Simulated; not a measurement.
# TiTe2 monolayer (2H): heat capacity C_V against temperature, fitted and tested on a withheld row

System: TiTe2 monolayer (2H), 1 Ti and 2 Te in the cell. Cell as run: a = 3.608, b = 3.608, c = 31.000 Å, angles 90.0, 90.0, 120.0°, 3 atoms. From the study “TiTe2 monolayer (2H): phonons and vibrational spectra”.

Method: DFT LDA, scalar-relativistic, plane waves, PAW. Settings shared by all rows: cutoff 420 eV, 15×15×1 k-mesh, 3×3×1 q-mesh, Methfessel-Paxton occupations, smearing width 0.15 eV. Values taken over the cell's volume include its vacuum. The program's warnings: symmetry narrowed by fft grid and vibrations at or below zero. In a sheet or slab the interpolated bending branch near Γ is rough, since the rotational sum rule isn't imposed. Spin-orbit coupling is left out, which can matter for the heavy elements here. The starting cell was built on a prototype and not taken from a measurement. These are harmonic frequencies at zero temperature: anharmonic shifts, linewidths and thermal expansion are left out.

Harmonic thermodynamic functions per atom, from the density of states. Interpolated from a 3×3×1 q mesh.

Results; the value marked ? is withheld:

```
temperature (K)  heat capacity C_V (J/mol-atom/K)
              0                              0.00
            100                             18.37
            200                             22.79
            300                                 ?
            400                             24.32
            500                             24.52
            600                             24.63
            700                             24.70
            800                             24.74
            900                             24.77
           1000                             24.79
```

Fit the rows given and predict the heat capacity C_V at temperature = 300 K.

**Law.** At high temperature the harmonic heat capacity approaches 3R as C_V = 3R (1 − Θ²/20T² + b/T⁴), a parabola in 1/T², with Θ the second-moment Debye temperature. Only rows above 0.85 × 3R are used. In symbols, C_V = c0 + c1 w + c2 w², w = 10⁴/T², with heat capacity C_V in J/mol-atom/K.

**Fit.** Least squares on 8 rows gives c0 = 24.8836, c1 = -9.2202 and c2 = 3.383.

```
temperature (K)         w  computed     fit  computed − fit
            200      0.25     22.79  22.790           0.000
            400    0.0625     24.32  24.321          -0.001
            500      0.04     24.52  24.520           0.000
            600  0.027778     24.63  24.630           0.000
            700  0.020408     24.70  24.697           0.003
            800  0.015625     24.74  24.740           0.000
            900  0.012346     24.77  24.770           0.000
           1000      0.01     24.79  24.792          -0.002
```

The intercept, 24.88, stands against 3R = 24.94 J/(mol K). From the linear term, Θ = √(−20 × 10⁴ c1 / c0) = 272 K.

**Prediction.** At temperature = 300 K, w = 0.11111, so the law predicts 23.901 J/mol-atom/K. The computed value is 23.90 J/mol-atom/K, within one unit of its last digit of the prediction. The row lies between fitted rows, so this is an interpolation. The miss is of the size of the rounding of the printed values.

Run time: 6 min on 8 threads of Arm Neoverse V1, shared host (DFPT phonons, LDA, TiTe2, 3 atoms, k-mesh 15×15×1, cutoff 420 eV, q-mesh 3×3×1).

[Logs are printed without paths, hosts, clocks, repeated set-up lines and the standing remarks that a program may print on its own settings, such as how far it seeks lower states.]

[Hosts, paths, dates, database ids (printed as entryN), source tags and the programs' standing remarks are cut or masked in the printed files.]
